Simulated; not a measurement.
# AlP monolayer: modes against biaxial strain in the plane of the sheet, part 2 of 3

Wanted: the shifts of the zone-centre modes of AlP monolayer with strain.

DFT PBE, scalar-relativistic, plane waves, PAW; PAW set soft_1.

So far: The starting structure; Bringing the structure to rest.

## Step 3: Tight relaxation

Phonons need small forces and stress, so the relaxation is finished with tight tolerances on 9×9×1 k points.

File input.yaml:

```yaml
crystal:
  lattice:
    - [3.9392679771, 0.0, 0.0]
    - [-1.9696339886, 3.4115061405, 0.0]
    - [0.0, 0.0, 24.4]
  atoms:
    - { symbol: Al, position: [0.3333333333, 0.6666666667, 0.4098436716] }
    - { symbol: P, position: [0.6666666667, 0.3333333333, 0.4098284596] }
  periodic: [true, true, false]
kpoints:
  mp_grid: { grid: [9, 9, 1] }
hamiltonian:
  xc: pbe
  pseudopotentials: { kind: paw, paw: { folder: soft_1 } }
scf:
  occupations: { method: fixed }
output:
  forces: true
  stress: true
  eigenvalues: true
  write_density: true
  write_potential: true
  elf: true
  volumetric_format: npy
relax:
  adjacent_minimum: "off"
  f_tol: 0.001
  max_steps: 60
  cell: { stress_2d_tol: 0.002 }
```

Launch:

```sh
$ dft run input.yaml --threads 4 --pin off --max-ram 16384MiB --backend cpu --events-out ev --progress --plain --runs-dir out
```

Numbers of over 12 decimals in the logs are rounded to 6 here.

Log:

```text
[...]
Crystal: 2 atoms, lattice volume = 327.908 Å³
Basis set: ecut = 420 eV, 6513 PW (Γ), exchange–correlation on 54×54×360 points (8 copies of the dense FFT grid, shifted against one another)
Bands: 8, of which v1, the nominal top of the filled ones, is band 4 counted from 1 (3 counted from 0)
Symmetry: 12 space group operations
[...]
° read free of the cell's end (the report's vacuum.weakly_bound_levels)
--- Relaxed structure (2 steps of the walk, 2 accepted, 1 SCFs on fresh bases) ---
[...]
cell:  # Å, volume = 327.8957 Å³
    - [3.939196, 2.8866979772986864e-11, 0.0]
    - [-1.969598, 3.411444, 0.0]
    - [0.0, 0.0, 24.4]
  atoms:
    - { symbol: Al, position: [0.333333, 0.666667, 0.409836] }
    - { symbol: P, position: [0.666667, 0.333333, 0.409836] }
[key lines of the parts left out:]
SCF converged after 10 iterations
Free energy (F): -1293.397941 eV
Fermi energy:    -5.350941 eV
P = ½ c Tr σ = -0.0014 N/m
```

Wall time 3.9 s (4 threads of Arm Neoverse V2, shared host); peak memory 0.5 GiB.

Little changed from the start: no atom moved by 0.005 Å and no cell edge by 0.1 %.

This step gave:

| Property | Result |
| --- | --- |
| gap on the k-mesh | 2.319 eV |

Valence density in the ab plane at fractional z = 0.410, with atoms of Al and P within 0.2 Å of it. It is the smooth field of the valence electrons, not physical close to the nuclei.

Values in e/Å³, 14 rows by 14 columns, each cell a mean:
```
0.04 0.05 0.08 0.14 0.24 0.35 0.42 0.41 0.34 0.22 0.13 0.08 0.05 0.04
0.06 0.07 0.11 0.16 0.22 0.26 0.28 0.27 0.22 0.16 0.11 0.07 0.05 0.05
0.11 0.13 0.16 0.16 0.14 0.13 0.13 0.15 0.17 0.16 0.13 0.10 0.09 0.09
0.20 0.21 0.19 0.13 0.08 0.06 0.08 0.15 0.20 0.21 0.19 0.18 0.17 0.18
0.33 0.31 0.21 0.10 0.06 0.06 0.11 0.24 0.31 0.33 0.33 0.32 0.32 0.33
0.47 0.38 0.22 0.10 0.07 0.12 0.25 0.41 0.50 0.54 0.55 0.54 0.55 0.54
0.54 0.39 0.22 0.12 0.13 0.24 0.40 0.58 0.69 0.71 0.64 0.65 0.73 0.69
0.48 0.33 0.20 0.17 0.22 0.36 0.52 0.75 0.77 0.51 0.38 0.59 0.81 0.71
0.35 0.24 0.17 0.17 0.24 0.39 0.58 0.74 0.53 0.18 0.21 0.56 0.75 0.58
0.21 0.14 0.12 0.15 0.23 0.40 0.60 0.60 0.31 0.15 0.34 0.61 0.57 0.37
0.11 0.08 0.09 0.12 0.22 0.40 0.58 0.60 0.48 0.47 0.58 0.55 0.36 0.21
0.06 0.05 0.07 0.11 0.21 0.40 0.60 0.75 0.76 0.71 0.57 0.37 0.20 0.11
0.04 0.04 0.06 0.11 0.21 0.40 0.59 0.75 0.73 0.56 0.36 0.20 0.10 0.06
0.03 0.04 0.06 0.12 0.22 0.39 0.53 0.61 0.54 0.37 0.22 0.12 0.06 0.04
```
Columns run along a (3.9 Å), rows up along b (3.9 Å). Atoms in or near the plane, at fractional coordinates: Al at (0.33, 0.67), P at (0.67, 0.33).

Electrostatic potential energy in the ab plane at fractional z = 0.410, with atoms of Al and P within 0.2 Å of it. With pseudopotentials it is smooth inside the atoms' cores, unlike the true potential.

Ten even steps from '_' (-53 eV) to '@' (-1 eV), each cell a mean:
```
@@@@@@@@%%########%%@@@@@@@@
@@@@@@%%**********%%@@@@@@@@
@@@@##****%%##****%%@@@@@@@@
@@%%****@@@@@@****%%@@@@@@@@
%%##**%%@@@@%%**##%%%%%%%%%%
%%****%%@@%%**##%%##****##%%
##****####****####==::::==##
%%##******##%%**::______--##
%%%%####%%%%##--________==##
@@@@@@@@@@%%**..______..**%%
@@@@@@@@@@%%++______..++%%@@
@@@@@@@@@@%%++::::--++%%@@@@
@@@@@@@@@@%%##****##%%@@@@@@
@@@@@@@@@@%%%%%%%%%%@@@@@@@@
```
Columns run along a (3.9 Å; values clipped at the 3rd and 97th percentile), rows up along b (3.9 Å). Atoms in or near the plane, at fractional coordinates: Al at (0.33, 0.67), P at (0.67, 0.33).

ELF in the ab plane at fractional z = 0.410, with atoms of Al and P within 0.2 Å of it. It is the smooth field of the valence electrons, not physical close to the nuclei.

Ten even steps from '0' (0.02) to '9' (0.93), each cell a mean:
```
00147999863100
01235776532100
33321111233222
66301201466555
88404315887677
99500169997789
99501599985689
98425999720389
86337997300389
63246884000588
31136774224676
10135777777753
00136899997521
00136999986310
```
Columns run along a (3.9 Å), rows up along b (3.9 Å). Atoms in or near the plane, at fractional coordinates: Al at (0.33, 0.67), P at (0.67, 0.33).

The forces vanish by symmetry, within the tolerances set. Within 0.01 Å the structure now has space group P-6m2, not the P3m1 of the start.

## Step 4: Modes at rest

Phonons follow from the second derivative of the energy, found here by linear response.

The modes at rest are the reference of the series.

input.yaml, the sections that differ from step 3:

```yaml
crystal:
  lattice:
    - [3.9391964368, 0.0, 0.0]
    - [-1.9695982184, 3.4114441847, 0.0]
    - [0.0, 0.0, 24.4]
  atoms:
    - { symbol: Al, position: [0.3333333333, 0.6666666667, 0.4098360656] }
    - { symbol: P, position: [0.6666666667, 0.3333333333, 0.4098360656] }
  periodic: [true, true, false]
output:
  eigenvalues: true
phonons:
  method: dfpt
# kpoints, hamiltonian, scf: as in step 3
# relax: removed
```

Log:

```text
Warning: crystal.symmetry: narrowed to the stabiliser of the run's FFT grids — unitary ops 12 → 6. A phonons.method: dfpt run fills in the rows of the dynamical matrix that it does not solve by its symmetry operations, which is exact only for operations that map its FFT grids onto themselves: filled in by any other, the frequencies could depend on the order in which like atoms are typed, or, by more than the grids' own error, on where the crystal sits among the grids' points. Excluded: 6 operations. The run can therefore solve more perturbations, solve them on more k-points, or both, and cost more. [rest of the remark cut]
[...]
Crystal: 2 atoms, lattice volume = 327.896 Å³
Basis set: ecut = 420 eV, 6513 PW (Γ), exchange–correlation on 54×54×360 points (8 copies of the dense FFT grid, shifted against one another)
Bands: 8, of which v1, the nominal top of the filled ones, is band 4 counted from 1 (3 counted from 0)
Symmetry: 12 space group operations
k-points: 25 of 81 (irreducible under 2 space group operations, time reversal used)
[...]
SCF iter   1: F=—  HF=-1294.065130 eV  |F-HF|=—  |Δ(HF+E_count)|=         —  Δρ=1.91e-2  dr2=2.22e0  ethr=3.10e-3  ⟨swp⟩=7.8  Hψ=1860  notcnv=0  defer=47
[...]
SCF iter   9: F=-1293.397941 eV  HF=-1293.397941 eV  |F-HF|=1.75e-11  |Δ(HF+E_count)|=  1.81e-10  Δρ=7.33e-8  dr2=3.17e-11  ethr=1.25e-12  ⟨swp⟩=19.0  Hψ=2829  notcnv=0
SCF 1 converged in 9 iterations: F = -1293.397941 eV  dr2 = 3.17e-11
[...]
DFPT response loops at Γ: preconditioner auto → none (the input reference at scf.mixing.eps_inf says where Resta's filter doesn't serve); β = 0.50; Broyden in place of MSR1
SCF converged after 9 iterations
Free energy (F): -1293.397941 eV
[...]
Internal energy: -1293.397941 eV  (E = F + TS)
E sigma→0 (E₀):  -1293.397941 eV
Fermi energy:    -5.350934 eV
[...]
--- Band table (eV; the first three rows and the last of 25) ---
[...]
° read free of the cell's end (the report's vacuum.weakly_bound_levels)
--- Phonons (Γ-DFPT): 4 representative perturbations + reference, on 25 of 81 k-points (Σ response iterations 13) ---
  ASR residual: 1.702e-4 → 0.000e0 eV/Å²; symmetrization residual: 4.117e-6 eV/Å²
  The last average, over the group as it would stand without the narrowing to the FFT grids, took up to 8.882e-15 eV/Å² of the zone centre's force constants
  ASR residual per site (eV/Å²): 6.58e-6 1.70e-4
  Γ frequencies (cm⁻¹): 0.00 0.00 0.00 54.95 523.84 523.84
  non-analytic LO–TO correction: not included (Born effective charges unavailable; polar crystals: no LO–TO splitting at Γ)
```

Wall time 7.2 s (4 threads); peak memory 0.72 GiB.

In the SCF lines HF is the Harris–Foulkes energy and dr2 the Hartree energy of the density residual, in eV; the loop may stop once dr2 is under the threshold and the program's other checks hold. Hψ counts applications of the Hamiltonian.

This step gave:

* sum-rule residual before enforcement: 1.70e-4 eV/Å²
* point group: -6m2
* highest optical mode at the zone centre (no LO-TO term): 523.8 cm⁻¹
* lowest optical zone-centre mode: 54.95 cm⁻¹

Without the LO-TO term. Patterns of degenerate modes are one choice out of their space. Modes at Γ, with each element's share of the kinetic energy:

```
mode  frequency (cm⁻¹)  symmetry  Al %  P %
   1               0.0  acoustic    47   53
   2               0.0  acoustic    47   53
   3               0.0  acoustic    47   53
   4              55.0      A2''    53   47
   5             523.8        E'    53   47
   6             523.8        E'    53   47
```

Displacements in mode 4 (55.0 cm⁻¹), the largest set to 1:
```
Al1  0.00  0.00  1.00
P2   0.00  0.00 -0.87
```

Displacements in mode 6 (523.8 cm⁻¹), the largest set to 1:
```
Al1  1.00  0.00  0.00
P2  -0.87  0.00  0.00
```

Before it was imposed, the acoustic sum rule was missed by 1.7e-4 eV/Å². Small misses are needed for a sound result but don't prove that mesh and cutoff are converged. The lowest optical mode is real, 55.0 cm⁻¹.

## Step 5: Ground state of a member: biaxial strain of +5 % in the plane of the sheet

The cell takes a biaxial strain of +5 % in the plane of the sheet. The cell is held, and symmetry fixes the atoms.

input.yaml, the sections that differ from step 4:

```yaml
crystal:
  lattice:
    - [4.1361562586, 0.0, 0.0]
    - [-2.0680781293, 3.582016394, 0.0]
    - [0.0, 0.0, 24.4]
  atoms:
    - { symbol: Al, position: [0.3333333333, 0.6666666667, 0.4098360656] }
    - { symbol: P, position: [0.6666666667, 0.3333333333, 0.4098360656] }
  periodic: [true, true, false]
output:
  forces: true
  stress: true
  eigenvalues: true
# kpoints, hamiltonian, scf: as in step 4
# phonons: removed
```

Log:

```text
[...]
Crystal: 2 atoms, lattice volume = 361.505 Å³
Basis set: ecut = 420 eV, 6981 PW (Γ), exchange–correlation on 60×60×360 points (8 copies of the dense FFT grid, shifted against one another)
Bands: 8, of which v1, the nominal top of the filled ones, is band 4 counted from 1 (3 counted from 0)
Symmetry: 12 space group operations
[...]
k-points: 12 of 81 (time reversal used)
[...]
SCF iter   1: F=—  HF=-1293.795433 eV  |F-HF|=—  |Δ(HF+E_count)|=         —  Δρ=1.71e-2  dr2=2.15e0  ethr=3.10e-3  ⟨swp⟩=6.9  Hψ=887  notcnv=0  defer=22
[...]
SCF iter   8: F=-1293.202364 eV  HF=-1293.202364 eV  |F-HF|=2.74e-9  |Δ(HF+E_count)|=   5.02e-8  Δρ=8.15e-7  dr2=4.22e-9  ethr=1.25e-9  ⟨swp⟩=14.9  Hψ=1004  notcnv=0
SCF 1 converged in 8 iterations: F = -1293.202364 eV  dr2 = 4.22e-9
[...]
SCF converged after 8 iterations
Free energy (F): -1293.202364 eV
[...]
Internal energy: -1293.202364 eV  (E = F + TS)
E sigma→0 (E₀):  -1293.202364 eV
Fermi energy:    -5.320534 eV
[...]
--- 2D stress c σ (N/m, compression-positive) ---
       -4.093916       0.000000       0.000000
        0.000000      -4.093916       0.000000
        0.000000       0.000000       0.000000
  P = ½ c Tr σ = -4.0939 N/m
--- Band table (eV; the first three rows and the last of 12) ---
[...]
° read free of the cell's end (the report's vacuum.weakly_bound_levels)
```

It took 1.1 s on 4 threads; peak memory 0.48 GiB; 3.7 s of CPU time.

This step gave:

- gap on the k-mesh: 1.203 eV
- area per atom: 7.408 Å²

The forces vanish by symmetry.

## Step 6: Modes of this member: biaxial strain of +5 % in the plane of the sheet

The zone-centre modes follow for biaxial strain of +5 % in the plane of the sheet.

input.yaml: that of step 5 with these lines changed.

```diff
@@ -17,4 +17,4 @@
 output:
-  forces: true
-  stress: true
   eigenvalues: true
+phonons:
+  method: dfpt
```

Log:

```text
[...]
Crystal: 2 atoms, lattice volume = 361.505 Å³
Basis set: ecut = 420 eV, 6981 PW (Γ), exchange–correlation on 60×60×360 points (8 copies of the dense FFT grid, shifted against one another)
Bands: 8, of which v1, the nominal top of the filled ones, is band 4 counted from 1 (3 counted from 0)
Symmetry: 12 space group operations
k-points: 25 of 81 (irreducible under 2 space group operations, time reversal used)
[...]
SCF iter   1: F=—  HF=-1293.795360 eV  |F-HF|=—  |Δ(HF+E_count)|=         —  Δρ=1.71e-2  dr2=2.15e0  ethr=3.10e-3  ⟨swp⟩=7.2  Hψ=1860  notcnv=0  defer=47
[...]
SCF iter  10: F=-1293.202364 eV  HF=-1293.202364 eV  |F-HF|=2.59e-11  |Δ(HF+E_count)|=  1.92e-10  Δρ=9.51e-8  dr2=4.91e-11  ethr=1.25e-12  ⟨swp⟩=17.8  Hψ=2361  notcnv=0
SCF 1 converged in 10 iterations: F = -1293.202364 eV  dr2 = 4.91e-11
[...]
SCF converged after 10 iterations
Free energy (F): -1293.202364 eV
[...]
Internal energy: -1293.202364 eV  (E = F + TS)
E sigma→0 (E₀):  -1293.202364 eV
Fermi energy:    -5.320438 eV
[...]
--- Band table (eV; the first three rows and the last of 25) ---
[...]
° read free of the cell's end (the report's vacuum.weakly_bound_levels)
[...]
ASR residual: 1.135e-4 → 0.000e0 eV/Å²; symmetrization residual: 1.868e-6 eV/Å²
[...]
ASR residual per site (eV/Å²): 3.44e-5 1.14e-4
  Γ frequencies (cm⁻¹): 0.00 0.00 0.00 115.39 420.70 420.70
[...]
```

Wall time 7.4 s (4 threads); peak memory 0.79 GiB.

Numbers from this step:

* sum-rule residual before enforcement: 1.14e-4 eV/Å²
* highest optical mode at the zone centre (no LO-TO term): 420.7 cm⁻¹
* lowest optical zone-centre mode: 115.4 cm⁻¹

Without the LO-TO term. Patterns of degenerate modes are one choice out of their space. The modes at Γ (shares of kinetic energy by element, %):

```
mode  frequency (cm⁻¹)  symmetry  Al %  P %
   1               0.0  acoustic    47   53
   2               0.0  acoustic    47   53
   3               0.0  acoustic    47   53
   4             115.4      A2''    53   47
   5             420.7        E'    53   47
   6             420.7        E'    53   47
```

Displacements in mode 4 (115.4 cm⁻¹), the largest set to 1:
```
Al1  0.00  0.00  1.00
P2   0.00  0.00 -0.87
```

Displacements in mode 6 (420.7 cm⁻¹), the largest set to 1:
```
Al1  1.00  0.00  0.00
P2  -0.87  0.00  0.00
```

The lowest optical mode is real, 115 cm⁻¹, and the highest lies at 420.7 cm⁻¹.

Between step 4 and this run (strain 5 %) the value for the highest optical mode at the zone centre (no LO-TO term) moves from 524 cm⁻¹ to 421 cm⁻¹ (-20 %).

(Continued in part 3 of 3.)

[Logs are printed without paths, hosts, clocks, repeated set-up lines and the standing remarks that a program may print on its own settings, such as how far it seeks lower states.]

[Hosts, paths, dates, database ids (printed as entryN), source tags and the programs' standing remarks are cut or masked in the printed files.]
